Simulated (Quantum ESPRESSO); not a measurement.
# Complex bands of Li2Se (antifluorite type) under compression and tension, part 3 of 4

Aim: the equilibrium lattice constant of Li2Se (antifluorite type), and how gap and tunnelling decay along [001] change around it.

Quantum ESPRESSO 7.5; plane-wave DFT, PBE, GBRV ultrasoft pseudopotentials.

So far: The structure; Self-consistent run, a = 5.659 Å; Complex band structure, a = 5.659 Å; SCF with pw.x, a = 5.839 Å.

The structure was built from a prototype and need not be the compound's stable phase.

### Step 5. Complex band structure, a = 5.839 Å

Level of this step: complex band structure by pwcond; plane-wave DFT, PBE, GBRV ultrasoft pseudopotentials (Quantum ESPRESSO).

File a1.cbs.in:

```
&inputcond
  outdir = './out'
  prefixl = 'a1.scf'
  band_file = 'a1.cbs'
  ikind = 0
  ewind = 4.0
  epsproj = 1e-05
  nz1 = 7
  energy0 = 7.02
  denergy = -0.27
/
3
  0.00000000 0.00000000 1.00000000
  0.50000000 0.00000000 1.00000000
  0.50000000 0.50000000 1.00000000
31
```

Run with:

```bash
$ OMP_NUM_THREADS=1 mpirun -n 4 pwcond.x -in a1.cbs.in > a1.cbs.out
```

Log:

```text
[banner, memory and clock lines left out]
Program PWCOND v.7.5 starts
[citation notice left out]

[...]
./out/a1.scf.save/

     IMPORTANT: XC functional enforced from input :
     Exchange-correlation= PBE
                           (   1   4   3   4   0   0   0)
     Any further DFT definition will be discarded
     Please, verify this is what you really want

     Reading collected, re-writing distributed wavefunctions

===== INPUT FILE containing the left lead =====

     GEOMETRY:

     lattice parameter (alat)  =       7.8023  a.u.
[...]
Left moving states:
   k1(2pi/a)   k2(2pi/a)   E-Ef (eV)
  -0.3565896   0.0000000   6.7500000
  -0.3565896   0.0000000   6.7500000
[... further energies and points left out ...]
---  E-Ef =   -0.8100000  k =    0.5000000   0.5000000
---  ie =         30  ik =          3
 Nchannels of the left tip =            0
 Right moving states:
   k1(2pi/a)   k2(2pi/a)   E-Ef (eV)
 Left moving states:
   k1(2pi/a)   k2(2pi/a)   E-Ef (eV)

---  E-Ef =   -1.0800000  k =    0.5000000   0.5000000
---  ie =         31  ik =          3
 Nchannels of the left tip =            0
 Right moving states:
   k1(2pi/a)   k2(2pi/a)   E-Ef (eV)
 Left moving states:
   k1(2pi/a)   k2(2pi/a)   E-Ef (eV)

[...]
```

Run time: 93 s. Hardware: 4 MPI ranks of Intel Xeon Platinum 8559C (Emerald Rapids), shared host; peak memory 0.32 GiB.

This step gave:

* peak of the smallest κ at the zone centre: 0.271 Å⁻¹
* energy of the peak at the zone centre: 1.62 eV
* peak of the smallest κ at (1/2, 0): 0.434 Å⁻¹

K across = (0, 0) in the cell's reciprocal vectors; values within 0.0025 1/Å of each other count once, columns are sorted by size at each energy, a dash where no further value was kept. Table of Im kz of the slowest decaying states by energy, zero at the highest filled level of the SCF mesh:

```
energy (eV)  decay 1 (Å⁻¹)  decay 2 (Å⁻¹)  decay 3 (Å⁻¹)
      -1.08          0.727           1.42           1.58
      -0.81          0.705           1.40           1.56
      -0.54          0.682           1.38           1.54
      -0.27          0.658           1.36           1.52
       0.00          0.013          0.632           1.34
       0.27          0.152          0.218          0.605
       0.54          0.203          0.293          0.576
       0.81          0.234          0.342          0.545
       1.08          0.254          0.376          0.512
       1.35          0.266            0.4          0.475
       1.62          0.271          0.417          0.434
       1.89          0.271          0.388          0.429
       2.16          0.266          0.334          0.435
       2.43          0.256          0.268          0.438
       2.70          0.176           0.24          0.437
       3.24          0.183          0.424          0.994
       3.51           0.13          0.412          0.952
       3.78          0.397          0.906           1.15
       4.05          0.377          0.855           1.12
       4.32          0.353          0.797           1.10
       4.59          0.323           0.73           1.07
       4.86          0.108          0.286           0.65
       5.13          0.151          0.238          0.546
       5.40           0.17          0.176          0.397
       5.67           0.19          0.955           1.20
       5.94          0.198          0.926           1.16
       6.21          0.201          0.897           1.13
       6.48          0.199          0.242          0.867
       6.75          0.192          0.444          0.838
       7.02          0.181          0.559          0.807
```

### Step 6. Self-consistent run, a = 6.02 Å

File a2.scf.in:

```
&control
  prefix = 'a2.scf'
  outdir = './out'
  pseudo_dir = './pseudo'
  calculation = 'scf'
  tprnfor = .true.
/
&system
  ibrav = 0
  nat = 6
  ntyp = 2
  ecutwfc = 40
  ecutrho = 200
  occupations = 'fixed'
  nbnd = 16
/
&electrons
  conv_thr = 1e-09
  mixing_beta = 0.6
  electron_maxstep = 120
/
ATOMIC_SPECIES
  Se  78.9710  se_pbe_v1.uspp.F.UPF
  Li  6.9400  li_pbe_v1.4.uspp.F.UPF
CELL_PARAMETERS angstrom
  4.25678282274302 0.00000000000000 0.00000000000000
  0.00000000000000 4.25678282274302 0.00000000000000
  0.00000000000000 0.00000000000000 6.02000000000000
ATOMIC_POSITIONS crystal
  Se  0.000000000000 0.000000000000 0.000000000000
  Li  0.500000000000 0.000000000000 0.250000000000
  Li  0.000000000000 0.500000000000 0.250000000000
  Se  0.500000000000 0.500000000000 0.500000000000
  Li  0.500000000000 0.000000000000 0.750000000000
  Li  0.000000000000 0.500000000000 0.750000000000
K_POINTS automatic
  6 6 4 0 0 0
```

Run with:

```bash
$ OMP_NUM_THREADS=1 mpirun -n 4 pw.x -nk 4 -in a2.scf.in > a2.scf.out
```

Log:

```text
[banner, memory and clock lines left out]
Program PWSCF v.7.5 starts
[...]
Message from routine setup:
[...]
number of electrons       =        24.00
     number of Kohn-Sham states=           16
     kinetic-energy cutoff     =      40.0000  Ry
     charge density cutoff     =     200.0000  Ry
[...]
number of k points=    30
[...]
Dense  grid:    35091 G-vectors     FFT dimensions: (  40,  40,  54)
[...]
Starting wfcs are   28 randomized atomic wfcs
[...]
estimated scf accuracy    <       0.15978240 Ry
[...]
estimated scf accuracy    <       0.01900290 Ry
[...]
estimated scf accuracy    <       0.00031802 Ry
[...]
estimated scf accuracy    <       0.00003769 Ry
[...]
estimated scf accuracy    <       0.00003328 Ry
[...]
estimated scf accuracy    <       0.00000064 Ry
[...]
estimated scf accuracy    <       0.00000047 Ry
[...]
estimated scf accuracy    <       0.00000009 Ry
[...]
estimated scf accuracy    <       0.00000012 Ry
[...]
estimated scf accuracy    <          9.3E-09 Ry
[...]
highest occupied, lowest unoccupied level (ev):     2.2379    5.2183
!    total energy              =    -145.65270972 Ry
     estimated scf accuracy    <          9.4E-11 Ry
[...]
one-electron contribution =     -34.04663540 Ry
     hartree contribution      =      18.82709844 Ry
     xc contribution           =     -73.30715077 Ry
     ewald contribution        =     -57.12602199 Ry
     convergence has been achieved in  11 iterations
[...]
Total force =     0.000000     Total SCF correction =     0.000000
[...]
```

The job ended after 9.8 s (4 MPI ranks; peak memory 0.4 GiB).

This step gave:

* free energy: -1981.7061 eV
* valence top, on the run's zero: 2.238 eV
* conduction bottom, on the run's zero: 5.218 eV
* gap by band count: 2.980 eV

The run needed 11 iterations to bring the estimated error under 1e-09 Ry.

### Step 7. Complex band structure, a = 6.02 Å

a2.cbs.in, as its differences from the input of step 5:

```diff
@@ -2,4 +2,4 @@
   outdir = './out'
-  prefixl = 'a1.scf'
-  band_file = 'a1.cbs'
+  prefixl = 'a2.scf'
+  band_file = 'a2.cbs'
   ikind = 0
```

Run with:

```bash
$ OMP_NUM_THREADS=1 mpirun -n 4 pwcond.x -in a2.cbs.in > a2.cbs.out
```

Log:

```text
[banner, memory and clock lines left out]
Program PWCOND v.7.5 starts
[citation notice left out]

[...]
./out/a2.scf.save/

     IMPORTANT: XC functional enforced from input :
     Exchange-correlation= PBE
                           (   1   4   3   4   0   0   0)
     Any further DFT definition will be discarded
     Please, verify this is what you really want

     Reading collected, re-writing distributed wavefunctions

===== INPUT FILE containing the left lead =====

     GEOMETRY:

     lattice parameter (alat)  =       8.0442  a.u.
[...]
-0.4715848  -0.0000000   6.7500000
  -0.4715848  -0.0000000   6.7500000
  -0.4715848  -0.0000000   6.7500000
[... further energies and points left out ...]
---  E-Ef =   -0.8100000  k =    0.5000000   0.5000000
---  ie =         30  ik =          3
 Nchannels of the left tip =            0
 Right moving states:
   k1(2pi/a)   k2(2pi/a)   E-Ef (eV)
 Left moving states:
   k1(2pi/a)   k2(2pi/a)   E-Ef (eV)

---  E-Ef =   -1.0800000  k =    0.5000000   0.5000000
---  ie =         31  ik =          3
 Nchannels of the left tip =            0
 Right moving states:
   k1(2pi/a)   k2(2pi/a)   E-Ef (eV)
 Left moving states:
   k1(2pi/a)   k2(2pi/a)   E-Ef (eV)

[...]
```

Wall time 1.8 min (4 MPI ranks); peak memory 0.37 GiB.

The run finished, but its numbers are not taken as the system's. The fault: open channels inside the gap, a failure of the reduced basis.

### Step 8. Ground state, a = 6.201 Å

a3.scf.in, as its differences from the input of step 6:

```diff
@@ -1,3 +1,3 @@
 &control
-  prefix = 'a2.scf'
+  prefix = 'a3.scf'
   outdir = './out'
@@ -25,5 +25,5 @@
 CELL_PARAMETERS angstrom
-  4.25678282274302 0.00000000000000 0.00000000000000
-  0.00000000000000 4.25678282274302 0.00000000000000
-  0.00000000000000 0.00000000000000 6.02000000000000
+  4.38476915013778 0.00000000000000 0.00000000000000
+  0.00000000000000 4.38476915013778 0.00000000000000
+  0.00000000000000 0.00000000000000 6.20100000000000
 ATOMIC_POSITIONS crystal
```

Run with:

```bash
$ OMP_NUM_THREADS=1 mpirun -n 4 pw.x -nk 4 -in a3.scf.in > a3.scf.out
```

Log:

```text
[banner, memory and clock lines left out]
Program PWSCF v.7.5 starts
[...]
Message from routine setup:
[...]
number of electrons       =        24.00
     number of Kohn-Sham states=           16
     kinetic-energy cutoff     =      40.0000  Ry
     charge density cutoff     =     200.0000  Ry
[...]
number of k points=    30
[...]
Dense  grid:    38401 G-vectors     FFT dimensions: (  40,  40,  54)
[...]
Starting wfcs are   28 randomized atomic wfcs
[...]
estimated scf accuracy    <       0.16328676 Ry
[...]
estimated scf accuracy    <       0.01949444 Ry
[...]
estimated scf accuracy    <       0.00031553 Ry
[...]
estimated scf accuracy    <       0.00004111 Ry
[...]
estimated scf accuracy    <       0.00003347 Ry
[...]
estimated scf accuracy    <       0.00000042 Ry
[...]
estimated scf accuracy    <       0.00000033 Ry
[...]
estimated scf accuracy    <          7.2E-09 Ry
[...]
estimated scf accuracy    <       0.00000008 Ry
[...]
estimated scf accuracy    <          8.6E-09 Ry
[...]
highest occupied, lowest unoccupied level (ev):     1.6589    4.6520
!    total energy              =    -145.64565915 Ry
     estimated scf accuracy    <          4.3E-10 Ry
[...]
one-electron contribution =     -36.50735974 Ry
     hartree contribution      =      19.50506381 Ry
     xc contribution           =     -73.18478358 Ry
     ewald contribution        =     -55.45857965 Ry
     convergence has been achieved in  11 iterations
[...]
Total force =     0.000000     Total SCF correction =     0.000000
[...]
```

Elapsed: 13 s, on 4 MPI ranks; peak memory 0.42 GiB; 51 s of CPU time.

Read from the output:

| Property | Result |
| --- | --- |
| free energy | -1981.6101 eV |
| valence top, on the run's zero | 1.659 eV |
| conduction bottom, on the run's zero | 4.652 eV |
| gap by band count | 2.993 eV |

### Step 9. Complex band structure, a = 6.201 Å

a3.cbs.in, as its differences from the input of step 7:

```diff
@@ -2,4 +2,4 @@
   outdir = './out'
-  prefixl = 'a2.scf'
-  band_file = 'a2.cbs'
+  prefixl = 'a3.scf'
+  band_file = 'a3.cbs'
   ikind = 0
```

Run with:

```bash
$ OMP_NUM_THREADS=1 mpirun -n 4 pwcond.x -in a3.cbs.in > a3.cbs.out
```

Log:

```text
[banner, memory and clock lines left out]
Program PWCOND v.7.5 starts
[citation notice left out]

[...]
./out/a3.scf.save/

     IMPORTANT: XC functional enforced from input :
     Exchange-correlation= PBE
                           (   1   4   3   4   0   0   0)
     Any further DFT definition will be discarded
     Please, verify this is what you really want

     Reading collected, re-writing distributed wavefunctions

===== INPUT FILE containing the left lead =====

     GEOMETRY:

     lattice parameter (alat)  =       8.2860  a.u.
[...]
Left moving states:
   k1(2pi/a)   k2(2pi/a)   E-Ef (eV)
  -0.4303334   0.0000000   6.7500000
  -0.4303334   0.0000000   6.7500000
[... further energies and points left out ...]
---  E-Ef =   -0.8100000  k =    0.5000000   0.5000000
---  ie =         30  ik =          3
 Nchannels of the left tip =            0
 Right moving states:
   k1(2pi/a)   k2(2pi/a)   E-Ef (eV)
 Left moving states:
   k1(2pi/a)   k2(2pi/a)   E-Ef (eV)

---  E-Ef =   -1.0800000  k =    0.5000000   0.5000000
---  ie =         31  ik =          3
 Nchannels of the left tip =            0
 Right moving states:
   k1(2pi/a)   k2(2pi/a)   E-Ef (eV)
 Left moving states:
   k1(2pi/a)   k2(2pi/a)   E-Ef (eV)

[...]
```

The job ended after 1.8 min (4 MPI ranks; peak memory 0.34 GiB).

This step gave:

- peak of the smallest κ at the zone centre: 0.242 Å⁻¹
- energy of the peak at the zone centre: 1.35 eV
- peak of the smallest κ at (1/2, 0): 0.418 Å⁻¹

K across = (0, 0) in the cell's reciprocal vectors; values within 0.0025 1/Å of each other count once, columns are sorted by size at each energy, a dash where no further value was kept. Table of Im kz of the slowest decaying states by energy, zero at the highest filled level of the SCF mesh:

```
energy (eV)  decay 1 (Å⁻¹)  decay 2 (Å⁻¹)  decay 3 (Å⁻¹)
      -1.08          0.729           1.48           1.53
      -0.81           0.71           1.46           1.51
      -0.54           0.69           1.44           1.49
      -0.27          0.668           1.42           1.47
       0.00          0.007          0.013          0.645
       0.27           0.15           0.24           0.62
       0.54          0.196          0.321          0.594
       0.81          0.223          0.372          0.565
       1.08          0.237          0.407          0.534
       1.35          0.242          0.432            0.5
       1.62           0.24          0.449          0.463
       1.89           0.23           0.42           0.46
       2.16          0.213          0.372          0.467
       2.43          0.185          0.313          0.468
       2.70           0.14          0.236          0.466
       3.24           0.45           1.07           1.13
       3.51          0.437           1.03           1.11
       3.78          0.419           0.99           1.08
       4.05          0.396           0.94           1.05
       4.32           0.12          0.369          0.882
       4.59          0.165          0.334          0.813
       4.86           0.19          0.291          0.726
       5.13          0.204          0.233          0.605
       5.40          0.145          0.211          0.401
       5.67          0.213          0.871           1.13
       5.94          0.184          0.209           0.84
       6.21          0.201          0.547           0.81
       6.48          0.187          0.715           0.78
       6.75          0.168          0.749          0.839
       7.02           0.14          0.718          0.949
```

(Part 3 of 4 ends here.)

[Logs are printed without paths, hosts, clocks, repeated set-up lines and the standing remarks that a program may print on its own settings, such as how far it seeks lower states.]

[Hosts, paths, dates, database ids (printed as entryN), source tags and the programs' standing remarks are cut or masked in the printed files.]

[Maps of the electrostatic potential energy from the unnamed code leave out the sawtooth potential of an applied field or a dipole correction, so their vacuum need not be flat; planar profiles and work functions include it.]
